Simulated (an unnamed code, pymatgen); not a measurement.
# Powder indexing, worked

Radiation: Cu Kα (mean) X-rays, λ = 1.54184 Å. One phase. Its formula is ZnFe2As2.

Calculated pattern (pymatgen): kinematic powder X-ray diffraction, neutral independent atoms without anomalous dispersion, Lorentz-polarisation factor of an unpolarised beam without monochromator, isotropic B of 1.12 Å² (As), 0.99 Å² (Zn) and 1.2 Å² (Fe). Listed are lines of intensity 0.1 or more between 0° and 120°, the first 20.

2θ in degrees (relative intensity): 19.339 (16), 24.448 (8.0), 31.909 (23), 37.109 (100), 37.583 (72), 39.259 (0.8), 45.751 (78), 50.107 (3.6), 51.451 (34), 52.546 (1.6), 55.125 (15), 60.312 (41), 61.831 (0.5), 66.699 (21), 70.059 (17), 70.175 (1.0), 72.187 (0.3), 74.362 (10), 75.850 (3.2), 76.513 (1.2)

**Task.** Index the lines, give the cell and say what the absences tell of the space group.

The lines index on tetragonal axes, where 1/d² = (h² + k²)/a² + l²/c². Least squares over the listed lines gives 1/a² = 0.063564 and 1/c² = 0.011868 Å⁻².

| 2θ (°) | 1/d² obs | hkl | 1/d² calc |
| --- | --- | --- | --- |
| 19.339 | 0.04747 | 002 | 0.04747 |
| 24.448 | 0.07543 | 101 | 0.07543 |
| 31.909 | 0.12713 | 110 | 0.12713 |
| 37.109 | 0.17037 | 103 | 0.17037 |
| 37.583 | 0.17459 | 112 | 0.17460 |
| 39.259 | 0.18989 | 004 | 0.18989 |
| 45.751 | 0.25426 | 200 | 0.25425 |
| 50.107 | 0.30173 | 202 | 0.30173 |
| 51.451 | 0.31702 | 114 | 0.31701 |
| 52.546 | 0.32969 | 211 | 0.32969 |
| 55.125 | 0.36026 | 105 | 0.36026 |
| 60.312 | 0.42462 | 213 | 0.42463 |
| 61.831 | 0.44414 | 204 | 0.44414 |
| 66.699 | 0.50851 | 220 | 0.50851 |
| 70.059 | 0.55437 | 116 | 0.55437 |
| 70.175 | 0.55598 | 222 | 0.55598 |
| 72.187 | 0.58394 | 301 | 0.58394 |
| 74.362 | 0.61452 | 215 | 0.61452 |
| 75.850 | 0.63564 | 310 | 0.63564 |
| 76.513 | 0.64509 | 107 | 0.64509 |

Cell: a = 3.9664 Å, c = 9.1794 Å; volume 144.4 Å³.

All indices obey h+k+l=2n, so the lattice is body-centred (I). The space group sets no further condition on zones or rows. Absences alone leave I4, I-4, I4/m, I422, I4mm, I-4m2, I-42m and I4/mmm; intensities must choose among them.

In the model, 2 formula units of ZnFe2As2 fill the cell, 14.4 Å³ a site, density 7.52 g/cm³.

Structure used (ZnFe2As2, I4/mmm (no. 139)):

```
site  atom    x    y       z
  4e    As  1/2  1/2  0.1342
  2a    Zn    0    0       0
  4d    Fe    0  1/2     1/4
```

The structure is made up (other elements in a known structure type) and was relaxed with DFT (PBEsol) in that symmetry; it need not be stable. For this simulation it was changed by hand, without relaxation: the As site 1 is moved by 0.0365 Å.

Run times and hardware (ZnFe2As2), all on 4 threads of Arm Neoverse V2, shared host:

| program | run | level | atoms | k-mesh | cutoff | wall time |
| --- | --- | --- | --- | --- | --- | --- |
| pymatgen | X-ray powder pattern | – | – | – | – | 1.2 s |
| unnamed code | cell relaxation | PBEsol, spin-polarised | 5 | 11×11×11 | 420 eV | 3.2 min |

[Logs are printed without paths, hosts, clocks, repeated set-up lines and the standing remarks that a program may print on its own settings, such as how far it seeks lower states.]

[A formula made up here can match a known compound.]
